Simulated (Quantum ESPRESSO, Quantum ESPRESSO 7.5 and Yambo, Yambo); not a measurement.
# Quasiparticle gap of WSe2 in Yambo

Wanted: ground state, empty states, screening and self-energy for WSe2.

Main program and level: Quantum ESPRESSO 7.5 and Yambo 5.3.0; PBE and many-body steps on it, plane waves.

## 1. Starting point

The cell holds 3 atoms: 1 W and 2 Se. Cell: a = 3.322 Å, b = 3.322 Å, c = 16.000 Å, α = 90.0°, β = 90.0°, γ = 120.0°. Vacuum lies along c.

The structure was relaxed with PBE. The runs that relaxed it are not among those shown. Spin-orbit coupling is left out unless a step names it.

## 2. Ground state

This step: Quantum ESPRESSO 7.5; DFT, PBE, plane waves, norm-conserving pseudopotentials.

The ground-state density comes first.

Input file pw.in:

```
&control
  calculation = 'scf'
  prefix = 'x'
  outdir = 'o'
  pseudo_dir = 'pseudo'
/
&system
  ibrav = 0
  nat = 3
  ntyp = 2
  ecutwfc = 104.0
  nbnd = 36
  force_symmorphic = .true.
/
&electrons
  conv_thr = 1e-10
  electron_maxstep = 80
  mixing_beta = 0.5
/
ATOMIC_SPECIES
  W 183.84 W.upf
  Se 78.971 Se.upf
CELL_PARAMETERS angstrom
  3.3222559207 -0.0000000002 0.0000000000
  -1.6611279602 2.8771580253 0.0000000000
  0.0000000000 0.0000000000 16.0000000000
ATOMIC_POSITIONS crystal
  W 0.3333333333 0.6666666667 0.5000000000
  Se 0.6666666667 0.3333333333 0.6049054918
  Se 0.6666666667 0.3333333333 0.3950945082
K_POINTS automatic
  12 12 1 0 0 0
```

Run with:

```bash
> OMP_NUM_THREADS=1 mpirun -n 8 pw.x -nk 8 -in pw.in > pw.out
```

The log of the run:

```text
Program PWSCF v.7.5 starts

     This program is part of the open-source Quantum ESPRESSO suite
     for quantum simulation of materials; please cite
         "P. Giannozzi et al., J. Phys.:Condens. Matter 21 395502 (2009);
         "P. Giannozzi et al., J. Phys.:Condens. Matter 29 465901 (2017);
         "P. Giannozzi et al., J. Chem. Phys. 152 154105 (2020);
     in publications or presentations arising from this work. More details at
     Message from routine setup:
     using ibrav=0 with symmetry is DISCOURAGED, use correct ibrav instead

     G-vector sticks info

     bravais-lattice index     =            0
     lattice parameter (alat)  =       6.2782  a.u.
     unit-cell volume          =    1032.0801 (a.u.)^3
     number of atoms/cell      =            3
     number of atomic types    =            2
     number of electrons       =        62.00
     number of Kohn-Sham states=           36
     kinetic-energy cutoff     =     104.0000  Ry
     charge density cutoff     =     416.0000  Ry
     scf convergence threshold =      1.0E-10
     mixing beta               =       0.5000
     number of iterations used =            8  plain     mixing
     Exchange-correlation= PBE
                           (   1   4   3   4   0   0   0)

     celldm(1)=   6.278154  celldm(2)=   0.000000  celldm(3)=   0.000000
     celldm(4)=   0.000000  celldm(5)=   0.000000  celldm(6)=   0.000000

     crystal axes: (cart. coord. in units of alat)
               a(1) = (   1.000000  -0.000000   0.000000 )
               a(2) = (  -0.500000   0.866025   0.000000 )
               a(3) = (   0.000000   0.000000   4.816005 )

     reciprocal axes: (cart. coord. in units 2 pi/alat)
               b(1) = (  1.000000  0.577350 -0.000000 )
               b(2) = (  0.000000  1.154701 -0.000000 )
               b(3) = ( -0.000000 -0.000000  0.207641 )
     Pseudo is Norm-conserving + core correction, Zval = 14.0
     Generated using ONCVPSP code by D. R. Hamann
     Using radial grid of 1396 points,  8 beta functions with:
     Pseudo is Norm-conserving + core correction, Zval = 24.0
     Generated using ONCVPSP code by D. R. Hamann
     Using radial grid of 1214 points,  6 beta functions with:
     W                14.00   183.84000     W ( 1.00)
     Se               24.00    78.97100     Se( 1.00)

     12 Sym. Ops. (no inversion) found

   Cartesian axes

     site n.     atom                  positions (alat units)
         1        W      tau(   1) = (  -0.0000000   0.5773503   2.4080023  )
         2        Se     tau(   2) = (   0.5000000   0.2886751   2.9132277  )
         3        Se     tau(   3) = (   0.5000000   0.2886751   1.9027770  )

     number of k points=    19
                       cart. coord. in units 2pi/alat
        k(    1) = (   0.0000000   0.0000000   0.0000000), wk =   0.0138889
        k(    2) = (   0.0000000   0.0962250   0.0000000), wk =   0.0833333
        k(    3) = (   0.0000000   0.1924501   0.0000000), wk =   0.0833333
        k(    4) = (   0.0000000   0.2886751   0.0000000), wk =   0.0833333
        k(    5) = (   0.0000000   0.3849002   0.0000000), wk =   0.0833333
        k(    6) = (   0.0000000   0.4811252   0.0000000), wk =   0.0833333
        k(    7) = (  -0.0000000  -0.5773503   0.0000000), wk =   0.0416667
        k(    8) = (   0.0833333   0.1443376   0.0000000), wk =   0.0833333
        k(    9) = (   0.0833333   0.2405626   0.0000000), wk =   0.1666667
        k(   10) = (   0.0833333   0.3367877   0.0000000), wk =   0.1666667
     [... 7 further rows ...]
        k(   18) = (   0.2500000   0.5292377   0.0000000), wk =   0.1666667
        k(   19) = (   0.3333333   0.5773503   0.0000000), wk =   0.0277778

     Dense  grid:   148031 G-vectors     FFT dimensions: (  45,  45, 200)

     Initial potential from superposition of free atoms

     starting charge      61.9993, renormalised to      62.0000
     Starting wfcs are   36 randomized atomic wfcs

     per-process dynamical memory:   126.5 Mb

     Self-consistent Calculation

     iteration #  1     ecut=   104.00 Ry     beta= 0.50

     Threshold (ethr) on eigenvalues was too large:
     Diagonalizing with lowered threshold

     total energy              =   -1504.86511594 Ry
     estimated scf accuracy    <       0.07276414 Ry

     iteration #  2     ecut=   104.00 Ry     beta= 0.50

     total energy              =   -1504.86793163 Ry
     estimated scf accuracy    <       0.03719403 Ry

     iteration #  3     ecut=   104.00 Ry     beta= 0.50

     total energy              =   -1504.87435312 Ry
     estimated scf accuracy    <       0.03833299 Ry

     iteration #  4     ecut=   104.00 Ry     beta= 0.50

     total energy              =   -1504.87933890 Ry
     estimated scf accuracy    <       0.00062106 Ry

     iteration #  5     ecut=   104.00 Ry     beta= 0.50

     total energy              =   -1504.87939127 Ry
     estimated scf accuracy    <       0.00006544 Ry

     iteration #  6     ecut=   104.00 Ry     beta= 0.50

     total energy              =   -1504.87940382 Ry
     estimated scf accuracy    <       0.00000539 Ry

     iteration #  7     ecut=   104.00 Ry     beta= 0.50

     total energy              =   -1504.87940460 Ry
     estimated scf accuracy    <       0.00000009 Ry

     iteration #  8     ecut=   104.00 Ry     beta= 0.50

     total energy              =   -1504.87940465 Ry
     estimated scf accuracy    <       0.00000005 Ry

     iteration #  9     ecut=   104.00 Ry     beta= 0.50

     total energy              =   -1504.87940466 Ry
     estimated scf accuracy    <          4.8E-09 Ry

     iteration # 10     ecut=   104.00 Ry     beta= 0.50

     End of self-consistent calculation

          k = 0.0000 0.0000 0.0000 ( 18441 PWs)   bands (ev):

  -205.5206-205.5206-145.0171-145.0171-145.0171-145.0171-144.9734-144.9734
   -71.7381 -45.2092 -45.2092 -45.2087 -45.2087 -45.1716 -45.1716 -45.1705
   -45.1705 -45.1573 -45.1552 -35.9525 -35.8447 -35.8447 -12.3191 -11.0921
    -3.7547   0.0315   0.0315   0.2174   1.1314   1.1314   2.0448   5.2558
     5.2558   5.4173   5.4173   6.3089

          k = 0.0000 0.0962 0.0000 ( 18457 PWs)   bands (ev):

  -205.5206-205.5206-145.0171-145.0171-145.0171-145.0171-144.9734-144.9734
   -71.7376 -45.2092 -45.2089 -45.2088 -45.2085 -45.1717 -45.1717 -45.1707
   -45.1706 -45.1571 -45.1551 -35.9497 -35.8588 -35.8480 -12.2189 -11.0416
    -3.6245  -0.2783  -0.0199   0.1286   0.9599   1.1739   2.0112   4.9843
     5.0231   5.2876   5.4326   6.5632

          k = 0.0000 0.1925 0.0000 ( 18451 PWs)   bands (ev):

  -205.5206-205.5206-145.0171-145.0171-145.0171-145.0171-144.9734-144.9734
   -71.7360 -45.2090 -45.2089 -45.2082 -45.2078 -45.1718 -45.1718 -45.1711
   -45.1706 -45.1568 -45.1547 -35.9419 -35.8971 -35.8569 -11.9319 -10.8973
    -3.2625  -1.0250  -0.5401   0.3972   0.5579   1.0395   1.8311   4.4408
     4.8413   4.9938   5.8299   6.9785

          k = 0.0000 0.2887 0.0000 ( 18472 PWs)   bands (ev):

     [... further k-points ...]

     highest occupied, lowest unoccupied level (ev):     2.3671    3.9104

!    total energy              =   -1504.87940466 Ry
     estimated scf accuracy    <          4.4E-11 Ry

     The total energy is the sum of the following terms:
     one-electron contribution =   -4347.46165653 Ry
     hartree contribution      =    2110.15751376 Ry
     xc contribution           =    -148.54710853 Ry
     ewald contribution        =     880.97184663 Ry

     convergence has been achieved in  10 iterations

     XML data file, charge density, pseudopotentials, collected wavefunctions

=------------------------------------------------------------------------------=
   JOB DONE.
=------------------------------------------------------------------------------=
```

It took 58 s on 8 MPI ranks of Arm Neoverse V1, shared host; peak memory 1.6 GiB; 7.7 min of CPU time.

Numbers from this step:

| Quantity | Value |
| --- | --- |
| total energy | -20474.9274 eV |
| gap | 1.543 eV |
| k of the valence top | 0.3333, 0.3333, 0 |
| k of the conduction bottom | 0.3333, 0.3333, 0 |
| least direct gap | 1.543 eV |

The gap is direct, at (0.333, 0.333, 0.000).

## 3. Empty states on the mesh, 6×6×1 mesh, 102 bands

The sums over transitions need many empty states on a uniform mesh; this step solves for them.

Edit pw.in of step 2 so:

```diff
@@ -1,3 +1,3 @@
 &control
-  calculation = 'scf'
+  calculation = 'nscf'
   prefix = 'x'
@@ -11,3 +11,3 @@
   ecutwfc = 104.0
-  nbnd = 36
+  nbnd = 102
   force_symmorphic = .true.
@@ -15,5 +15,6 @@
 &electrons
-  conv_thr = 1e-10
+  conv_thr = 1e-9
   electron_maxstep = 80
-  mixing_beta = 0.5
+  diago_full_acc = .true.
+  diago_thr_init = 5e-6
 /
@@ -31,2 +32,2 @@
 K_POINTS automatic
-  12 12 1 0 0 0
+  6 6 1 0 0 0
```

Run with:

```bash
> OMP_NUM_THREADS=1 mpirun -n 8 pw.x -nk 4 -in pw.in > pw.out
```

The log of the run:

```text
[banner, memory and clock lines left out]
Program PWSCF v.7.5 starts

     Atomic positions and unit cell read from directory:
     o/x.save/

     Message from routine setup:
     using ibrav=0 with symmetry is DISCOURAGED, use correct ibrav instead

     bravais-lattice index     =            0
     lattice parameter (alat)  =       6.2782  a.u.
     unit-cell volume          =    1032.0801 (a.u.)^3
     number of atoms/cell      =            3
     number of atomic types    =            2
     number of electrons       =        62.00
     number of Kohn-Sham states=          102
     kinetic-energy cutoff     =     104.0000  Ry
     charge density cutoff     =     416.0000  Ry
     Exchange-correlation= PBE
                           (   1   4   3   4   0   0   0)

     celldm(1)=   6.278154  celldm(2)=   0.000000  celldm(3)=   0.000000
     celldm(4)=   0.000000  celldm(5)=   0.000000  celldm(6)=   0.000000

     crystal axes: (cart. coord. in units of alat)
               a(1) = (   1.000000  -0.000000   0.000000 )
               a(2) = (  -0.500000   0.866025   0.000000 )
               a(3) = (   0.000000   0.000000   4.816005 )

     reciprocal axes: (cart. coord. in units 2 pi/alat)
               b(1) = (  1.000000  0.577350 -0.000000 )
               b(2) = (  0.000000  1.154701 -0.000000 )
               b(3) = ( -0.000000 -0.000000  0.207641 )
     Pseudo is Norm-conserving + core correction, Zval = 14.0
     Generated using ONCVPSP code by D. R. Hamann
     Using radial grid of 1396 points,  8 beta functions with:
     Pseudo is Norm-conserving + core correction, Zval = 24.0
     Generated using ONCVPSP code by D. R. Hamann
     Using radial grid of 1214 points,  6 beta functions with:
     W                14.00   183.84000     W ( 1.00)
     Se               24.00    78.97100     Se( 1.00)

     12 Sym. Ops. (no inversion) found

   Cartesian axes

     site n.     atom                  positions (alat units)
         1        W      tau(   1) = (  -0.0000000   0.5773503   2.4080023  )
         2        Se     tau(   2) = (   0.5000000   0.2886751   2.9132277  )
         3        Se     tau(   3) = (   0.5000000   0.2886751   1.9027770  )

     number of k points=     7
                       cart. coord. in units 2pi/alat
        k(    1) = (   0.0000000   0.0000000   0.0000000), wk =   0.0555556
        k(    2) = (   0.0000000   0.1924501   0.0000000), wk =   0.3333333
        k(    3) = (   0.0000000   0.3849002   0.0000000), wk =   0.3333333
        k(    4) = (  -0.0000000  -0.5773503   0.0000000), wk =   0.1666667
        k(    5) = (   0.1666667   0.2886751   0.0000000), wk =   0.3333333
        k(    6) = (   0.1666667   0.4811252   0.0000000), wk =   0.6666667
        k(    7) = (   0.3333333   0.5773503   0.0000000), wk =   0.1111111

     Dense  grid:   148031 G-vectors     FFT dimensions: (  45,  45, 200)

     The potential is recalculated from file :
     o/x.save/charge-density

     Starting wfcs are   36 randomized atomic wfcs +   66 random wfcs

     Band Structure Calculation

     End of band structure calculation

          k = 0.0000 0.0000 0.0000 ( 18441 PWs)   bands (ev):

  -205.5206-205.5206-145.0171-145.0171-145.0171-145.0171-144.9735-144.9735
   -71.7381 -45.2093 -45.2093 -45.2088 -45.2088 -45.1717 -45.1717 -45.1706
   -45.1706 -45.1573 -45.1553 -35.9525 -35.8446 -35.8446 -12.3191 -11.0921
    -3.7547   0.0315   0.0315   0.2174   1.1314   1.1314   2.0448   5.2558
[...]
32.6333  32.6333  32.8664  32.8664  33.9327  34.0542

          k = 0.0000 0.1925 0.0000 ( 18451 PWs)   bands (ev):

  -205.5206-205.5206-145.0171-145.0171-145.0171-145.0171-144.9735-144.9735
[...]
33.1180  33.6251  33.6566  34.1055  34.4628  34.8084

          k = 0.0000 0.3849 0.0000 ( 18462 PWs)   bands (ev):

  -205.5206-205.5206-145.0172-145.0172-145.0171-145.0171-144.9735-144.9735
[...]
29.4519  29.5131  29.5270  30.2912  30.5171  30.5735  31.0525  31.2068
    31.6869  31.9543  32.6840  32.7152  32.9301  33.6009  33.7085  33.7964
    33.9029  34.8369  35.2598  35.5557  35.6648  36.4219

          k =-0.0000-0.5774 0.0000 ( 18536 PWs)   bands (ev):

     [... further k-points ...]

     highest occupied, lowest unoccupied level (ev):     2.3671    3.9104

     XML data file, pseudopotentials, collected wavefunctions
```

It took 24 s on 8 MPI ranks; peak memory 1.2 GiB.

Numbers from this step:

| Property | Result |
| --- | --- |
| gap | 1.543 eV |
| k of the valence top | 0.3333, 0.3333, 0 |
| k of the conduction bottom | 0.3333, 0.3333, 0 |
| least direct gap | 1.543 eV |
| k points computed | 7 |
| lowest point of the top converged band, above the valence top | 31.69 eV |

On this mesh the gap is 1.543 eV.

## 4. Conversion and set-up

This step: Yambo 5.3.0; conversion and set-up on PBE, plane waves, norm-conserving pseudopotentials.

The states are converted to the many-body program's format and the q mesh is built.

Run with:

```bash
> (cd o/x.save; p2y > p2y.log; mv SAVE ../..); yambo > setup.log
```

The log of the run:

```text
 Yambo, version 5.3.0

 [02] CORE Variables Setup
 =========================

  [02.01] Unit cells
  ==================

  Cell kind             :  HCP
  Atoms in the cell     :  W  Se
  number of W  atoms    :  1
  number of Se atoms    :  2

  List of atomic masses
  Mass of W     :  183.8400
  Mass of Se    :  78.97100

  List of atomic coordinates    : [cc]
  W1       : -0.12494E-09   3.6247       15.118      order 1
  Se1       :   3.13908   1.81235  18.28969  order 2
  Se2       :   3.13908   1.81235  11.94593  order 3

  Alat factors          :   6.27815   5.43704  30.23562 [a.u.]
  Direct lattice volume :   1032.08    [a.u.]
  Direct lattice vectors:  A[ 1 ]  A[ 2 ]  A[ 3 ]
   A[ 1 ]:   1.0000     -0.69513E-10   0.0000      [iru]
    6.2782     -0.37795E-09   0.0000      [cc]
   A[ 2 ]: -0.500000  1.000000  0.000000  [iru]
  -3.139077  5.437041  0.000000  [cc]
   A[ 3 ]:  0.000000  0.000000  1.000000  [iru]
    0.00000   0.00000  30.23562  [cc]

  Recip. lattice volume :  0.240340 [a.u.]
  Recip. lattice vectors:  B[ 1 ]  B[ 2 ]  B[ 3 ]
   B[ 1 ]:  1.000000  0.500000  0.000000  [iku]
   1.000801  0.577813 -0.000000  [cc]
   B[ 2 ]:  0.69513E-10   1.0000       0.0000      [iku]
   0.69569E-10   1.1556      -0.0000      [cc]
   B[ 3 ]:  0.000000  0.000000  1.000000  [iku]
  -0.000000 -0.000000  0.207807  [cc]

  [02.02] Symmetries
  ==================

  Inversion symmetry    : yes
  Spatial inversion     : no
  Inversion index       :  13
  K-space Time-reversal : yes
  Magnetic symmetries   : no
  Time-reversal derived K-space symmetries:  13  24
  Group table correct   : yes
  Symmetries units      :  [cc]

   [S  1]:   1.0000     -0.88614E-26   0.0000     -0.11648E-15   1.0000       0.0000       0.0000       0.0000       1.0000
   [S  2]:  -1.0000      0.12040E-09   0.0000      0.10427E-09   1.0000       0.0000       0.0000       0.0000      -1.0000
   [S  3]: -0.500000  0.866025  0.000000 -0.866025 -0.500000  0.000000  0.000000  0.000000  1.000000
[...]
[S  9]: -0.500000 -0.866025  0.000000  0.866025 -0.500000  0.000000  0.000000  0.000000 -1.000000
   [S 10]: -0.500000  0.866025  0.000000 -0.866025 -0.500000  0.000000  0.000000  0.000000 -1.000000
     [... 12 further rows ...]
   [S*23]: -0.500000 -0.866025 -0.000000 -0.866025  0.500000 -0.000000 -0.000000 -0.000000 -1.000000
   [S*24]: -0.500000  0.866025 -0.000000  0.866025  0.500000 -0.000000 -0.000000 -0.000000 -1.000000

  [02.03] Reciprocal space
  ========================

  nG shells         :   6695
  nG charge         :  148031
  nG WFs            :  21953
  nC WFs            :  18558
  G-vecs. in first 80 shells:  [ Number ]
     1    3    5    7    9   11   17   29   41
    43   55   67   69   81   83   95  107  109
   115  127  139  151  153  165  177  189  201
[...]
777   789   801   803   815   827   851   863
  ...
[...]
K/Q-points units:
  rlu = crystal or reduced units; cc = cartesian coordinates; iku = interal k-units

  K [1]          [rlu]:  0.000000  0.000000  0.000000
         WF components:  18441
  K [2]          [rlu]:  0.62747E-26  0.16667       0.0000
         WF components:  18451
  K [3]          [rlu]:  0.28558E-26  0.33333       0.0000
         WF components:  18462
  K [4]          [rlu]: -0.57374E-26 -0.50000       0.0000
         WF components:  18536
  K [5]          [rlu]:  0.166667  0.166667  0.000000
         WF components:  18496
  K [6]          [rlu]:  0.166667  0.333333  0.000000
         WF components:  18484
  K [7]          [rlu]:  0.333333  0.333333  0.000000
         WF components:  18558

  [02.05] Energies & Occupations
  ==============================

  [X] === General ===
  [X] Electronic Temperature                        :  0.000000  0.000000 [eV K]
  [X] Bosonic    Temperature                        :  0.000000  0.000000 [eV K]
  [X] Finite Temperature mode                       : no
  [X] El. density                                   :  0.40539E+24 [cm-3]
  [X] Fermi Level                                   :  2.367109 [eV]

  [X] === Gaps and Widths ===
  [X] Conduction Band Min                           :  1.543319 [eV]
  [X] Valence Band Max                              :  0.000000 [eV]
  [X] Filled Bands                                  :  31
  [X] Empty Bands                                   :   32  102
  [X] Direct Gap                                    :  1.543319 [eV]
  [X] Direct Gap localized at k                     :   7
  [X] Indirect Gap                                  :  1.543319 [eV]
  [X] Indirect Gap between kpts                     :   7   7
  [X] Last valence band width                       :  1.198492 [eV]
  [X] 1st conduction band width                     :  1.345355 [eV]

  E @ K [1]:  [eV]
  -207.8877 -207.8877 -147.3842 -147.3842 -147.3842 -147.3842 -147.3406 -147.3406
[...]
occ @ K [1]
[...]
E @ K [2]:  [eV]
[...]
occ @ K [2]
[...]
E @ K [3]:  [eV]
[...]
occ @ K [3]
[...]
E @ K [4]:  [eV]
[...]
occ @ K [4]
[...]
E @ K [5]:  [eV]
[...]
occ @ K [5]
[...]
E @ K [6]:  [eV]
[...]
occ @ K [6]
[...]
E @ K [7]:  [eV]
[...]
occ @ K [7]
[...]
0.000000  0.000000  0.000000  0.000000  0.000000  0.000000  0.000000  0.000000
   0.000000  0.000000  0.000000  0.000000  0.000000  0.000000  0.000000  0.000000

 [03] Transferred momenta grid and indexing
 ==========================================

 IBZ Q-points                                      :   7
 BZ  Q-points                                      :   36

 K/Q-points units:
 rlu = crystal or reduced units; cc = cartesian coordinates; iku = interal k-units

 Q [1]          [rlu]:  0.000000  0.000000  0.000000
 Q [2]          [rlu]: -0.22416E-16  0.16667       0.0000
 Q [3]          [rlu]: -0.44832E-16  0.33333       0.0000
 Q [4]          [rlu]:  0.67248E-16 -0.50000       0.0000
 Q [5]          [rlu]:  0.166667  0.166667  0.000000
 Q [6]          [rlu]:  0.166667  0.333333  0.000000
 Q [7]          [rlu]:  0.333333  0.333333  0.000000

  [03.01] X indexes
  =================

   [03.01.01] Sigma indexes
   ========================

 [06] Game Over & Game summary
```

Hardware: 1 MPI rank.

[end of part 1 of 2]

[Paths, hosts, dates, memory and timing lines, banners, echoed tables and standing remarks are left out of the program output.]

[Logs are printed without paths, hosts, clocks, repeated set-up lines and the standing remarks that a program may print on its own settings, such as how far it seeks lower states.]

[Runs of the session that timed out or met a known fault of the program may be left out.]

[Hosts, paths, dates, database ids (printed as entryN), source tags and the programs' standing remarks are cut or masked in the printed files.]
